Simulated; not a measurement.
# A bimetallic surface: Li on Ti(0001), three quarters in the top layer, both faces, part 3 of 3

Aim: core-level shifts, shell centres and work function of Li on Ti(0001), three quarters in the top layer, both faces.

DFT, PBEsol, plane-wave PAW, default files, scalar-relativistic (the session's first sound run).

So far, work function, upper face (eV): step 2 (the clean face) 4.50; step 3 (relaxing the atoms) 3.40; step 4 (bands by layer) 3.40.

## (6) With LDA (continued)

The planar mean, electrostatic potential oscillates, so the rows of the table below give means over windows of 2.18 Å about each position, cut where the curve ends. Its maxima inside the range that stand out by 2 % of the span (Å: eV): 8.3: -0.359, 10.5: -0.882, 12.8: -0.882, 15.0: -0.359. Its minima: 7.1: -6.00, 9.5: -12.3, 11.7: -12.5, 13.8: -12.3, 16.2: -6.00.

From the Fermi level. Planar mean, electrostatic potential against z; means over each step:

| z (Å) | planar mean, electrostatic potential (eV) |
| --- | --- |
| 1.09 | 3.48 |
| 3.27 | 3.46 |
| 5.45 | 2.04 |
| 7.63 | -3.10 |
| 9.81 | -6.97 |
| 11.99 | -7.04 |
| 14.17 | -6.82 |
| 16.35 | -2.59 |
| 18.53 | 3.05 |
| 20.71 | 3.47 |
| 22.89 | 3.48 |

Levels are drawn here with a half width of 0.15 eV, so heights of A(k,E) don't compare between steps with other widths.

The two runs compared:

| quantity | this run | base run | difference |
| --- | --- | --- | --- |
| work function, upper face (eV) | 3.4807 | 3.3981 | 0.0826 |
| work function, lower face (eV) | 3.4807 | 3.3981 | 0.0826 |

The two runs differ clearly in the work function, upper face: 3.48 eV against 3.40 eV.

## (7) Other settings

This step: DFT, PBEsol, plane-wave PAW, default files, scalar-relativistic; changed: scf.occupations.method = "methfessel_paxton", scf.occupations.width = 0.01.

Some settings are changed to see whether the read-outs move.

The input, input.yaml:

```yaml
crystal:
  lattice:
    - [5.88, 0.0, 0.0]
    - [2.94, 5.0922293743, 0.0]
    - [0.0, 0.0, 23.3]
  atoms:
    - { symbol: Li, position: [0.0013963321, 0.0013963321, 0.7003300641] }
    - { symbol: Li, position: [0.4972073359, 0.0013963321, 0.7003300641] }
    - { symbol: Li, position: [0.0013963321, 0.4972073359, 0.7003300641] }
    - { symbol: Ti, position: [0.5, 0.5, 0.6786658267] }
    - { symbol: Ti, position: [0.8255989072, 0.3372005464, 0.5940265608] }
    - { symbol: Ti, position: [0.3372005464, 0.3372005464, 0.5940265608] }
    - { symbol: Ti, position: [0.8333333333, 0.8333333333, 0.5993815131] }
    - { symbol: Ti, position: [0.3372005464, 0.8255989072, 0.5940265608] }
    - { symbol: Ti, position: [0.0, 0.0, 0.5] }
    - { symbol: Ti, position: [0.5, 0.0, 0.5] }
    - { symbol: Ti, position: [0.0, 0.5, 0.5] }
    - { symbol: Ti, position: [0.5, 0.5, 0.5] }
    - { symbol: Ti, position: [0.8255989072, 0.3372005464, 0.4059734392] }
    - { symbol: Ti, position: [0.3372005464, 0.3372005464, 0.4059734392] }
    - { symbol: Ti, position: [0.8333333333, 0.8333333333, 0.4006184869] }
    - { symbol: Ti, position: [0.3372005464, 0.8255989072, 0.4059734392] }
    - { symbol: Li, position: [0.0013963321, 0.0013963321, 0.2996699359] }
    - { symbol: Li, position: [0.4972073359, 0.0013963321, 0.2996699359] }
    - { symbol: Li, position: [0.0013963321, 0.4972073359, 0.2996699359] }
    - { symbol: Ti, position: [0.5, 0.5, 0.3213341733] }
kpoints:
  mp_grid: { grid: [6, 6, 1] }
scf:
  occupations: { method: methfessel_paxton, width: 0.01 }
  n_extra_bands: 20
hamiltonian:
  xc: pbesol
  pseudopotentials: { kind: paw }
output:
  forces: true
  write_potential: true
  volumetric_format: []
  dos:
    projected:
      site_lists:
        layer_1: [3, 2, 1, 0]
        layer_2: [4, 5, 6, 7]
        layer_3: [8, 9, 10, 11]
        other_layers: [12, 13, 14, 15, 16, 17, 18, 19]
    de: 0.05
    e_range: [-30, 12]
    method: { smearing: { sigma: 0.15, scheme: gaussian } }
```

Command:

```bash
$ dft run input.yaml --threads 4 --pin off --max-ram 14336MiB --backend cpu --events-out ev --progress --plain --runs-dir out
```

Run time: 27 s. Hardware: 4 threads of Arm Neoverse V1, shared host; peak memory 1.8 GiB.

Numbers from this step:

```yaml
free_energy: -35845.4074 eV
fermi_energy: 3.228 eV
dos_at_the_fermi_level: 28.61 states/eV/cell
work_function_upper_face: 3.404 eV
work_function_lower_face: 3.404 eV
```

The DOS has structure finer than the step of the table below, so its rows give means over 0.5 eV, whole bins alone (the curve runs from -7.62 to 0.775 eV). Peaks (eV: height): total -1.32: 30.7, 0.17: 37.7; Ti 3d -1.32: 25.0, 0.17: 31.4; Ti 4s -4.53: 3.12, -3.62: 4.06, -2.83: 5.77, -2.23: 4.61; Li 2s -2.02: 1.98, -1.32: 2.17, -0.23: 1.97, 0.57: 2.01; Ti 4p* -1.32: 1.12.

* holds the states left over by the projection beside any projected weight of its own, shared among the starred shells. Table of DOS by E, zero at the Fermi level; means over each step; values in states/eV/cell:

| E (eV) | total | Ti 3d | Ti 4s | Li 2s | Ti 4p* | Li 2p* |
| --- | --- | --- | --- | --- | --- | --- |
| -6.5 | 0 | 0 | 0 | 0 | 0 | 0 |
| -6.0 | 0.0933 | 2.4e-4 | 0.0892 | 0.00305 | 7.2e-4 | 6.9e-5 |
| -5.5 | 0.914 | 0.00412 | 0.869 | 0.0300 | 0.0102 | 6.4e-4 |
| -5.0 | 1.15 | 0.0139 | 1.08 | 0.0403 | 0.0202 | 7.7e-4 |
| -4.5 | 2.40 | 0.0860 | 2.08 | 0.172 | 0.0530 | 0.00206 |
| -4.0 | 2.36 | 0.155 | 1.92 | 0.221 | 0.0574 | 0.00293 |
| -3.5 | 4.14 | 0.539 | 3.07 | 0.411 | 0.106 | 0.00774 |
| -3.0 | 6.34 | 1.69 | 3.79 | 0.674 | 0.162 | 0.0207 |
| -2.5 | 10.9 | 5.98 | 3.80 | 0.812 | 0.215 | 0.0466 |
| -2.0 | 18.4 | 12.3 | 3.77 | 1.70 | 0.422 | 0.125 |
| -1.5 | 23.1 | 18.4 | 2.09 | 1.58 | 0.783 | 0.269 |
| -1.0 | 18.5 | 15.4 | 1.09 | 0.878 | 0.786 | 0.288 |
| -0.5 | 23.8 | 19.4 | 1.37 | 1.38 | 1.24 | 0.484 |
| 0.0 | 30.2 | 24.9 | 1.31 | 1.76 | 1.59 | 0.635 |
| 0.5 | 29.0 | 22.7 | 1.46 | 1.81 | 2.13 | 0.879 |

The two runs compared:

| quantity | this run | base run | difference |
| --- | --- | --- | --- |
| work function, upper face (eV) | 3.4041 | 3.3981 | 0.00600 |
| work function, lower face (eV) | 3.4041 | 3.3981 | 0.00600 |
| DOS at the Fermi level (states/eV/cell) | 28.606 | 27.829 | 0.777 |

The work function move by 0.01 eV at most against the base run, so this change doesn't matter for them.

## (8) Outcome

```yaml
work_function: 3.40 eV
change_from_the_clean_face: -1.11 eV
ti_3d_centre_of_the_filled_part_above_minus_10_ev_from_the_plotted_curve_layer_3: -1.37 eV
ti_3d_centre_of_the_filled_part_above_minus_10_ev_from_the_plotted_curve_layer_1: -0.84 eV
```

What this shows: The Fermi level of Li on Ti(0001), three quarters in the top layer, both faces lies 3.40 eV below the vacuum, a change of -1.11 eV from the clean face. Only the strongest levels a point were stored, too few to count surface states. A full set of core levels wasn't obtained: the run with holes failed. In the main run, from 1486.7 eV towards hard X-rays the Ti 4s share grows by 42 points, as its cross section falls more slowly with photon energy than those of the shells it gains on. With LDA, the work function moves from 3.40 to 3.48 eV. The slab's own atoms span 9.3 Å, so bulk bands appear as a few quantum-well levels, and states of the two faces can mix.

[Logs are printed without paths, hosts, clocks, repeated set-up lines and the standing remarks that a program may print on its own settings, such as how far it seeks lower states.]

[Hosts, paths, dates, database ids (printed as entryN), source tags and the programs' standing remarks are cut or masked in the printed files.]

[Maps of the electrostatic potential energy from the program leave out the sawtooth potential of an applied field or a dipole correction, so their vacuum need not be flat; work functions include it.]
